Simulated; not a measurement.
# 1T-ZrS2 monolayer in a perpendicular field, part 2 of 3

Aim: how the 1T-ZrS2 monolayer screens a field along its normal, and what the field does to its bands. A positive field points along +c.

Plane-wave DFT, r2SCAN-D4, built-in PAW.

So far. Step 2 (Relaxation): The lattice constant a goes from 3.680 to 3.685 Å.

### Step 3. Single point, field 0

A sawtooth potential applies the field, turning back in the middle of the vacuum. With the dipole correction the typed value is the field outside the slab. The induced dipole is small, so the SCF threshold is tight.

The cell differs from the one that the last finished run ended in (c 30.102 → 20.874 Å).

Input file input.yaml:

```yaml
crystal:
  lattice:
    - [3.6854089062, 0.0, 0.0]
    - [-1.8427044531, 3.1916577361, 0.0]
    - [0.0, 0.0, 20.8738351045]
  atoms:
    - { symbol: S, position: [0.6666666667, 0.3333333333, 0.4311617848] }
    - { symbol: Zr, position: [0.0, 0.0, 0.5] }
    - { symbol: S, position: [0.3333333333, 0.6666666667, 0.5688382152] }
kpoints:
  mp_grid: { grid: [18, 18, 1] }
  band_path:
    path: [[0, 0, 0], [0.5, 0, 0], [0.33333333, 0.33333333, 0], [0, 0, 0]]
    npoints: 16
hamiltonian:
  xc: r2scan
  dispersion: d4
scf:
  occupations: { method: fermi_dirac, width: 0.02585 }
  convergence: { dr2_threshold: 1.0e-10 }
efield:
  axis: 3
  dipole_correction: true
  ramp_position: 0.97
  ramp_width: 0.06
  amplitude: 0
output:
  dos: { projected: true, e_range: [-6, 5] }
  bader: true
  write_potential: true
  write_density: true
  volumetric_format: npy
  elf: true
```

On the command line:

```
$ dft run input.yaml --threads 4 --pin off --max-ram 6144MiB --backend cpu --events-out ev --progress --plain --runs-dir out
```

Numbers of over 12 decimals in the logs are rounded to 6 here.

What it wrote:

```text
[...]
Crystal: 3 atoms, lattice volume = 245.530 Å³
Basis set: ecut = 500 eV, 6257 PW (Γ), exchange–correlation on 108×108×640 points (64 copies of the dense FFT grid, shifted against one another)
Bands: 16, of which v1, the nominal top of the filled ones, is band 12 counted from 1 (11 counted from 0)
Symmetry: 6 space group operations
k-points: 37 of 324 (time reversal used)
[...]
SCF iter   1: F=—  HF=-6012.160372 eV  |F-HF|=—  |Δ(HF+E_count)|=         —  Δρ=3.87e-3  dr2=8.41e-2  dr2_τ=3.49e-2  ethr=1.77e-3  p=0.000 e·Å  D=9.12e-15 V/Å  ΔV_dip=-0.00 eV  dr2_dipole=1.22e-9  V_vac-E_F(+/−)=5.74/5.74 eV  ⟨swp⟩=8.7  Hψ=4137  notcnv=0
efield: sawtooth ramp at fractional position 0.9700 (set: `efield.ramp_position`, or a place that a band, a saddle search or an elastic batch's reference lends), width 0.0600; the density the first Hamiltonian is built on has a dipole p = 0.000 e·Å; the dipole correction subtracts the counter field D = 9.12e-15 V/Å, which shifts the + side's vacuum level by -0.00 eV against the − side's; the planar-averaged density in the ramp window peaks in size at 6.0e-6 e/Å³
[...]
SCF iter   2: F=—  HF=-6012.195438 eV  |F-HF|=—  |Δ(HF+E_count)|=   3.51e-2  Δρ=3.32e-3  dr2=7.76e-2  dr2_τ=6.09e-3  ethr=3.50e-4  p=-0.000 e·Å  D=-2.12e-5 V/Å  ΔV_dip=0.00 eV  dr2_dipole=2.02e-8  V_vac-E_F(+/−)=6.15/6.14 eV  ⟨swp⟩=3.1  Hψ=1547  notcnv=0
[...]
SCF iter  10: F=-6012.180852 eV  HF=-6012.180852 eV  |F-HF|=3.89e-10  |Δ(HF+E_count)|=   2.01e-9  Δρ=2.05e-7  dr2=6.07e-11  dr2_τ=1.16e-11  ethr=1.00e-12  p=0.000 e·Å  D=5.60e-7 V/Å  ΔV_dip=-0.00 eV  dr2_dipole=2.17e-12  V_vac-E_F(+/−)=6.03/6.03 eV  ⟨swp⟩=2.6  Hψ=2148  notcnv=0
SCF 1 converged in 10 iterations: F = -6012.180852 eV  dr2 = 6.07e-11
[...]
NSCF: frozen V_eff on 49 k-points
efield: sawtooth ramp at fractional position 0.9700 (kept from the solve that this one continues, or follows in the run), width 0.0600; the density the first Hamiltonian is built on has a dipole p = 0.000 e·Å; the dipole correction subtracts the counter field D = 5.60e-7 V/Å, which shifts the + side's vacuum level by -0.00 eV against the − side's; the planar-averaged density in the ramp window peaks in size at 2.0e-7 e/Å³
[...]
SCF converged after 10 iterations
Free energy (F): -6012.180852 eV
[...]
Internal energy: -6012.180852 eV  (E = F + TS)
E sigma→0 (E₀):  -6012.180852 eV
Fermi energy:    -2.291092 eV
Dipole field:    D = -0.000001 V/Å  (p = -0.000002 e·Å, saw-weighted, corrected)
Work function:   Φ+ = 6.0329 eV   Φ− = 6.0328 eV
Levels:          The Fermi level and band energies are counted from a zero that moves with the ramp; work functions are not
[...]
--- Band table (eV; the first three rows and the last of 37) ---
  k-point 0: bands = [... 8 lower, -5.7971, -3.8288, -3.0623, -3.0623, -1.0303, -1.0303, 0.0339, 2.5975]
  k-point 1: bands = [... 8 lower, -5.7775, -3.7500, -3.2733, -3.1534, -0.9859, -0.9160, 0.0706, 2.4194]
  k-point 2: bands = [... 8 lower, -5.7232, -3.7936, -3.5643, -3.3682, -0.9442, -0.6361, 0.1822, 2.1025]
  k-point 36: bands = [... 8 lower, -6.1478, -4.8424, -4.8424, -4.5886, -0.3063, 0.5249, 0.5249, 2.6368]
--- Bader charges: 3 sites ---
  site symbol  charge [e]  shift [e]
     0      S     -1.1017     0.0006
     1     Zr      2.2033     0.0012
     2      S     -1.1017     0.0006
  estimated error of the sums over rays = 7.3e-4 e
```

The job ended after 20 s (4 threads of Arm Neoverse V2, shared host; peak memory 0.94 GiB; 79 s of CPU time).

In the SCF lines HF is the Harris–Foulkes energy and dr2 the Hartree energy of the density residual, in eV; the loop may stop once dr2 is under the threshold and the program's other checks hold. Hψ counts applications of the Hamiltonian.

This step gave:

- gap on the k-mesh: 1.568 eV
- dipole along the normal: -1.67e-6 e·Å
- gap along the path: 1.568 eV
- smallest direct gap along the path: 2.032 eV
- ionisation energy, upper face: 6.804 eV
- electron affinity, upper face: 5.236 eV
- gap, the smaller of path and mesh: 1.568 eV

Running mean over a fixed 2.7 Å (it still follows the layers) of the planar mean; the ramp of the sawtooth is left out. The electron's electrostatic potential energy less the Fermi level by z:

z (Å), electron's electrostatic potential energy less the Fermi level (eV) and a bar from the least value:
```
      3.0       6.03 ##############################
      3.5       6.03 ##############################
      4.0       6.03 ##############################
      4.5       6.03 ##############################
      5.0       6.03 ##############################
      5.5       6.03 ##############################
      6.0       6.01 ##############################
      6.5       5.91 ##############################
      7.0       5.41 #############################
      7.5       3.88 ##########################
      8.0       1.79 #####################
      8.5      -0.51 ################
      9.0      -3.63 ##########
      9.5      -6.80 ###
     10.0      -8.23 #
     10.5      -8.49 
     11.0      -8.03 #
     11.5      -6.12 #####
     12.0      -2.76 ############
     12.5       0.11 ##################
     13.0       2.34 ######################
     13.5       4.34 ###########################
     14.0       5.62 #############################
     14.5       5.95 ##############################
     15.0       6.02 ##############################
     15.5       6.03 ##############################
     16.0       6.03 ##############################
     16.5       6.03 ##############################
     17.0       6.03 ##############################
     17.5       6.03 ##############################
     18.0       6.03 ##############################
```

The density of states has structure finer than the step of the table below, so its rows give means over 0.25 eV, whole bins alone (the curve runs from -6 to 2.79 eV). Peaks (eV: height): -3.770: 8.77, -3.380: 5.73, -3.190: 8.53, -2.910: 7.85, -2.770: 10.5, -1.890: 8.50, -1.090: 7.33.

Table of density of states by energy, zero at the Fermi level of the run, which the smearing sets inside the gap; means over each step:

```tsv
energy (eV)	density of states (states/eV a cell)
-5.25	0
-5.00	0.484
-4.75	1.21
-4.50	1.75
-4.25	2.77
-4.00	4.38
-3.75	4.87
-3.50	2.23
-3.25	5.07
-3.00	3.69
-2.75	4.75
-2.50	2.05
-2.25	1.58
-2.00	3.21
-1.75	3.99
-1.50	2.17
-1.25	2.46
-1.00	1.54
-0.75	0.0988
-0.50	0
-0.25	0
0.00	0
0.25	0
0.50	0
0.75	0.270
1.00	1.43
1.25	2.21
1.50	2.45
1.75	2.05
2.00	1.15
2.25	1.27
2.50	2.20
```

Projected DOS per atom over height of the atomic layer and energy from the Fermi level. Layers: S Zr S from below.

Values in states/eV, 22 rows by 3 columns, each cell a mean:
```
0.28 2.00 0.28
0.14 0.90 0.14
0.15 1.53 0.15
0.21 2.00 0.21
0.15 1.05 0.15
0.00 0.03 0.00
0.00 0.00 0.00
0.00 0.00 0.00
0.00 0.00 0.00
0.70 0.04 0.70
0.98 0.15 0.98
1.72 0.32 1.72
0.77 0.24 0.77
1.13 0.54 1.13
1.76 1.19 1.76
1.07 1.12 1.07
1.74 1.15 1.74
1.10 0.94 1.10
0.49 0.48 0.49
0.16 0.18 0.16
0.00 0.00 0.00
0.00 0.00 0.00
```
Columns: height of the atomic layer (Å) from 9 to 11.9; rows upwards: energy from the Fermi level (eV) from -5.96 to 2.77.

The electronic bands at the labelled points (eV, zero at the Fermi level of the run, which the smearing sets inside the gap):

```tsv
point	band 9	band 10	band 11	band 12	band 13	band 14	band 15	band 16
Γ	-3.51	-1.54	-0.77	-0.77	1.26	1.26	2.33	4.89
halfway	-3.25	-2.98	-1.61	-1.15	1.15	2.45	2.90	4.25
M	-3.24	-2.95	-1.89	-1.74	0.80	2.99	3.29	5.23
halfway	-2.93	-2.89	-2.55	-1.95	1.45	2.93	3.01	4.72
K	-3.86	-2.55	-2.55	-2.30	1.98	2.82	2.82	4.93
halfway	-3.46	-2.73	-2.26	-1.18	1.75	1.99	3.16	4.20
Γ	-3.51	-1.54	-0.77	-0.77	1.26	1.26	2.33	4.89
```

The electronic bands as a text plot (rows in eV, shown from -5.0 to 4.1 only):

```
    3.9 |       +
    3.6 |
    3.2 |            +++++++++++++++         ++++++++++
    2.8 |       +++++++++++++++++++++++++++++          +++
    2.4 |+++++++ ++++                        ++++         +++++++
    2.0 |      ++                      +++++++++ ++++++
    1.7 |   +++                     +++         +++++++++++++
    1.3 |+++++++++++             +++                        +++++
    0.9 |           +++++++++++++
    0.5 |
    0.1 |
   -0.2 |
   -0.6 |**                                                    **
   -1.0 | **********                                ************
   -1.4 |********** ****                         ***     ********
   -1.8 |    **    *****************         ****      ** **
   -2.1 |      *                **  *********       ***  *
   -2.5 |       ***               *************  ***  ***
   -2.9 |          *  ****************      **********
   -3.3 |   ********************     **      ******************
   -3.7 |******* *******************   ******       ***   *******
   -4.0 |      ******               ************************
   -4.4 |******      ****           ***     ****            *****
   -4.8 |                ***********
         Γ                   M           K                      Γ
```

Electrostatic potential energy in the ca plane at fractional y = 0.000, with atoms of Zr within 0.2 Å of it. With pseudopotentials it is smooth inside the atoms' cores, unlike the true potential.

Ten even steps from '0' (-39 eV) to '9' (4 eV), each cell a mean:
```
99999999999999999999861000168999999999999999
99999999999999999999874001478999999999999999
99999999999999999999887555788999999999999999
99999999999999999999888878888999999999999999
99999999999999999998888888888899999999999999
99999999999999999998888888888899999999999999
99999999999999999999887767888999999999999999
99999999999999999999875313688999999999999999
99999999999999999999862000268999999999999999
99999999999999999999850000168999999999999999
```
Columns run along c (16.0 Å, from fractional 0.08 to 0.85 of the cell; values clipped at the 3rd and 97th percentile), rows up along a (3.7 Å). Atoms in or near the plane, at fractional coordinates: Zr at (0.50, 0.00).

Valence density in the ca plane at fractional y = 0.000, with atoms of Zr within 0.2 Å of it. It is the smooth field of the valence electrons, not physical close to the nuclei.

Ten steps, logarithmic in the rise over the least value, from '0' (0.0 e/Å³) to '9' (3.9 e/Å³), each cell a mean:
```
00000000000000000011248999742110000000000000
00000000000000000012346898643210000000000000
00000000000000000123444555443321000000000000
00000000000000000134444333444431000000000000
00000000000000001234554333455432000000000000
00000000000000000234544333455431000000000000
00000000000000000123444444444321000000000000
00000000000000000122345777543211000000000000
00000000000000000012247999742110000000000000
00000000000000000011258999842110000000000000
```
Columns run along c (16.0 Å, from fractional 0.08 to 0.85 of the cell), rows up along a (3.7 Å). Atoms in or near the plane, at fractional coordinates: Zr at (0.50, 0.00).

ELF in the ca plane at fractional y = 0.000, with atoms of Zr within 0.2 Å of it. It is the smooth field of the valence electrons, not physical close to the nuclei.

Values, 6 rows by 16 columns, each cell a mean:
```
0.00 0.00 0.00 0.00 0.00 0.00 0.05 0.13 0.64 0.56 0.10 0.03 0.00 0.00 0.00 0.00
0.00 0.00 0.00 0.00 0.00 0.04 0.34 0.52 0.29 0.30 0.55 0.25 0.02 0.00 0.00 0.00
0.00 0.00 0.00 0.00 0.00 0.12 0.60 0.77 0.37 0.50 0.77 0.50 0.06 0.00 0.00 0.00
0.00 0.00 0.00 0.00 0.00 0.10 0.55 0.74 0.30 0.42 0.75 0.45 0.05 0.00 0.00 0.00
0.00 0.00 0.00 0.00 0.00 0.02 0.22 0.36 0.44 0.37 0.39 0.15 0.01 0.00 0.00 0.00
0.00 0.00 0.00 0.00 0.00 0.00 0.03 0.11 0.57 0.56 0.06 0.02 0.00 0.00 0.00 0.00
```
Columns run along c (16.0 Å, from fractional 0.08 to 0.85 of the cell), rows up along a (3.7 Å). Atoms in or near the plane, at fractional coordinates: Zr at (0.50, 0.00).

The gap is 1.57 eV, with the valence edge 6.80 eV and the conduction edge 5.24 eV under the upper vacuum level.

### Step 4. Single point, field 0.1 V/Å

input.yaml, as its differences from that of step 3:

```diff
@@ -25,6 +25,4 @@
   ramp_width: 0.06
-  amplitude: 0
+  amplitude: 0.1
 output:
-  dos: { projected: true, e_range: [-6, 5] }
-  bader: true
   write_potential: true
@@ -32,2 +30 @@
   volumetric_format: npy
-  elf: true
```

What it wrote:

```text
[...]
Crystal: 3 atoms, lattice volume = 245.530 Å³
Basis set: ecut = 500 eV, 6257 PW (Γ), exchange–correlation on 108×108×640 points (64 copies of the dense FFT grid, shifted against one another)
Bands: 16, of which v1, the nominal top of the filled ones, is band 12 counted from 1 (11 counted from 0)
Symmetry: 6 space group operations
k-points: 37 of 324 (time reversal used)
[...]
--- Band table (eV; the first three rows and the last of 37) ---
  k-point 0: bands = [... 8 lower, -5.7974, -3.8292, -3.0626, -3.0626, -1.0306, -1.0306, 0.0335, 2.5971]
  k-point 1: bands = [... 8 lower, -5.7779, -3.7503, -3.2736, -3.1538, -0.9863, -0.9163, 0.0702, 2.4188]
  k-point 2: bands = [... 8 lower, -5.7235, -3.7939, -3.5646, -3.3685, -0.9445, -0.6364, 0.1818, 2.1017]
  k-point 36: bands = [... 8 lower, -6.1482, -4.8569, -4.8286, -4.5888, -0.3066, 0.5228, 0.5264, 2.6287]
[key lines of the parts left out:]
SCF converged after 11 iterations
Free energy (F): -6012.182355 eV
Fermi energy:    -2.291398 eV
Dipole field:    D = 0.022154 V/Å  (p = 0.030061 e·Å, saw-weighted, corrected)
```

Wall time 16 s (4 threads); peak memory 0.94 GiB; 61 s of CPU time.

The dipole is 0.0301 e·Å, and the gap 1.568 eV.

### Step 5. Atoms held, field -0.1 V/Å

input.yaml, as its differences from that of step 4:

```diff
@@ -25,3 +25,3 @@
   ramp_width: 0.06
-  amplitude: 0.1
+  amplitude: -0.1
 output:
```

What it wrote:

```text
[...]
Crystal: 3 atoms, lattice volume = 245.530 Å³
Basis set: ecut = 500 eV, 6257 PW (Γ), exchange–correlation on 108×108×640 points (64 copies of the dense FFT grid, shifted against one another)
Bands: 16, of which v1, the nominal top of the filled ones, is band 12 counted from 1 (11 counted from 0)
Symmetry: 6 space group operations
k-points: 37 of 324 (time reversal used)
[...]
--- Band table (eV; the first three rows and the last of 37) ---
  k-point 0: bands = [... 8 lower, -5.7974, -3.8292, -3.0626, -3.0626, -1.0306, -1.0306, 0.0335, 2.5971]
  k-point 1: bands = [... 8 lower, -5.7779, -3.7503, -3.2736, -3.1538, -0.9863, -0.9163, 0.0702, 2.4188]
  k-point 2: bands = [... 8 lower, -5.7235, -3.7939, -3.5646, -3.3685, -0.9445, -0.6364, 0.1818, 2.1017]
  k-point 36: bands = [... 8 lower, -6.1482, -4.8569, -4.8286, -4.5888, -0.3066, 0.5228, 0.5264, 2.6287]
[key lines of the parts left out:]
SCF converged after 11 iterations
Free energy (F): -6012.182355 eV
Fermi energy:    -2.291398 eV
Dipole field:    D = -0.022154 V/Å  (p = -0.030061 e·Å, saw-weighted, corrected)
```

The job ended after 16 s (4 threads; peak memory 0.94 GiB).

The dipole is -0.0301 e·Å, and the gap 1.568 eV.

### Step 6. Atoms held, field 0.5 V/Å

input.yaml, as its differences from that of step 5:

```diff
@@ -25,3 +25,3 @@
   ramp_width: 0.06
-  amplitude: -0.1
+  amplitude: 0.5
 output:
```

What it wrote:

```text
[...]
Crystal: 3 atoms, lattice volume = 245.530 Å³
Basis set: ecut = 500 eV, 6257 PW (Γ), exchange–correlation on 108×108×640 points (64 copies of the dense FFT grid, shifted against one another)
Bands: 16, of which v1, the nominal top of the filled ones, is band 12 counted from 1 (11 counted from 0)
Symmetry: 6 space group operations
k-points: 37 of 324 (time reversal used)
[...]
--- Band table (eV; the first three rows and the last of 37) ---
  k-point 0: bands = [... 8 lower, -5.8062, -3.8377, -3.0707, -3.0707, -1.0384, -1.0384, 0.0222, 1.9587]
  k-point 1: bands = [... 8 lower, -5.7867, -3.7590, -3.2815, -3.1618, -0.9941, -0.9241, 0.0588, 2.0026]
  k-point 2: bands = [... 8 lower, -5.7324, -3.8022, -3.5727, -3.3764, -0.9525, -0.6442, 0.1702, 2.0422]
  k-point 36: bands = [... 8 lower, -6.1588, -4.9215, -4.7804, -4.5946, -0.3146, 0.5073, 0.5254, 2.5878]
[key lines of the parts left out:]
SCF converged after 11 iterations
Free energy (F): -6012.218445 eV
Fermi energy:    -2.299091 eV
Dipole field:    D = 0.110866 V/Å  (p = 0.150432 e·Å, saw-weighted, corrected)
```

Run time: 17 s. Hardware: 4 threads; peak memory 0.94 GiB.

The dipole is 0.150 e·Å, and the gap 1.569 eV.

### Step 7. Single point, field -0.3 V/Å

input.yaml, as its differences from that of step 6:

```diff
@@ -25,4 +25,6 @@
   ramp_width: 0.06
-  amplitude: 0.5
+  amplitude: -0.3
 output:
+  dos: { projected: true, e_range: [-6, 5] }
+  bader: true
   write_potential: true
@@ -30 +32,2 @@
   volumetric_format: npy
+  elf: true
```

What it wrote:

```text
[...]
Crystal: 3 atoms, lattice volume = 245.530 Å³
Basis set: ecut = 500 eV, 6257 PW (Γ), exchange–correlation on 108×108×640 points (64 copies of the dense FFT grid, shifted against one another)
Bands: 16, of which v1, the nominal top of the filled ones, is band 12 counted from 1 (11 counted from 0)
Symmetry: 6 space group operations
k-points: 37 of 324 (time reversal used)
[...]
k-point 2: bands = [... 8 lower, -5.7265, -3.7967, -3.5673, -3.3711, -0.9471, -0.6390, 0.1780, 2.0942]
  k-point 36: bands = [... 8 lower, -6.1517, -4.8878, -4.8031, -4.5907, -0.3092, 0.5164, 0.5273, 2.6100]
--- Bader charges: 3 sites ---
  site symbol  charge [e]  shift [e]
     0      S     -1.0872     0.0006
     1     Zr      2.2032     0.0012
     2      S     -1.1160     0.0006
  estimated error of the sums over rays = 6.8e-4 e
[key lines of the parts left out:]
SCF converged after 11 iterations
Free energy (F): -6012.194382 eV
Fermi energy:    -2.293947 eV
Dipole field:    D = -0.066486 V/Å  (p = -0.090214 e·Å, saw-weighted, corrected)
```

It took 23 s on 4 threads; peak memory 0.94 GiB.

The dipole is -0.0902 e·Å, and the gap 1.568 eV.

### Step 8. Response, atoms held

This step: plane-wave DFT, r2SCAN-D4, built-in PAW; response to a field along the normal, atoms held.

The dipoles give the slope, and the difference of two potentials shows where the field is screened.

Numbers from this step:

```
equivalent conductor thickness p/(ε₀AE) : 4.624 Å
distance between the outer atoms        : 2.874 Å
```

The dipole of the cell by applied field:

```tsv
applied field (V/Å)	dipole of the cell (e·Å)
-0.300	-0.0902
-0.100	-0.0301
0.000	-1.7e-6
0.100	0.0301
0.500	0.150
```

Local field over the applied field, running mean. From the potentials at -0.1 and 0.1 V/Å; running mean over 2.5 Å. Table of local field over applied field by z:

```tsv
z (Å)	local field over applied field
4.5	1.000
5.0	0.998
5.5	0.994
6.0	0.980
6.5	0.940
7.0	0.848
7.5	0.698
8.0	0.522
8.5	0.347
9.0	0.202
9.5	0.114
10.0	0.0790
10.5	0.0712
11.0	0.0845
11.5	0.130
12.0	0.233
12.5	0.390
13.0	0.567
13.5	0.740
14.0	0.878
14.5	0.954
15.0	0.985
15.5	0.996
16.0	0.999
16.5	1.000
```

Electrons, planar mean, per unit field. Table of induced electron density by z:

```tsv
z (Å)	induced electron density (e/Å³ per V/Å)
4.5	1.7e-6
5.0	6.1e-6
5.5	2.2e-5
6.0	7.8e-5
6.5	2.7e-4
7.0	8.3e-4
7.5	0.00211
8.0	0.00364
8.5	0.00268
9.0	6.2e-4
9.5	2.8e-4
10.0	-6.2e-4
10.5	1.1e-4
11.0	5.7e-4
11.5	-5.1e-4
12.0	-8.3e-4
12.5	-0.00328
13.0	-0.00335
13.5	-0.00171
14.0	-6.3e-4
14.5	-2.0e-4
15.0	-5.7e-5
15.5	-1.6e-5
16.0	-4.4e-6
16.5	-1.2e-6
```

The smaller of the gaps on the path and on the k-mesh, counted as 0 under 0.03 eV. The gap stays at 1.57 eV for applied field from -0.3 to 0.5 V/Å.

By hand: between -0.1 and 0.1 V/Å the dipole changes by 0.06012 e·Å, a slope of 0.3006 e·Å²/V. A perfect conductor of thickness t has p = ε₀AEt, so t = 180.95 × 0.3006 / 11.763 = 4.62 Å (e/ε₀ = 180.95 V·Å, A in Å²).

The induced dipole is that of a conductor 4.62 Å thick.

[end of part 2 of 3]

[Logs are printed without paths, hosts, clocks, repeated set-up lines and the standing remarks that a program may print on its own settings, such as how far it seeks lower states.]

[Hosts, paths, dates, database ids (printed as entryN), source tags and the programs' standing remarks are cut or masked in the printed files.]

[Maps of the electrostatic potential energy from the program leave out the sawtooth potential of an applied field or a dipole correction, so their vacuum need not be flat; planar profiles and work functions include it.]
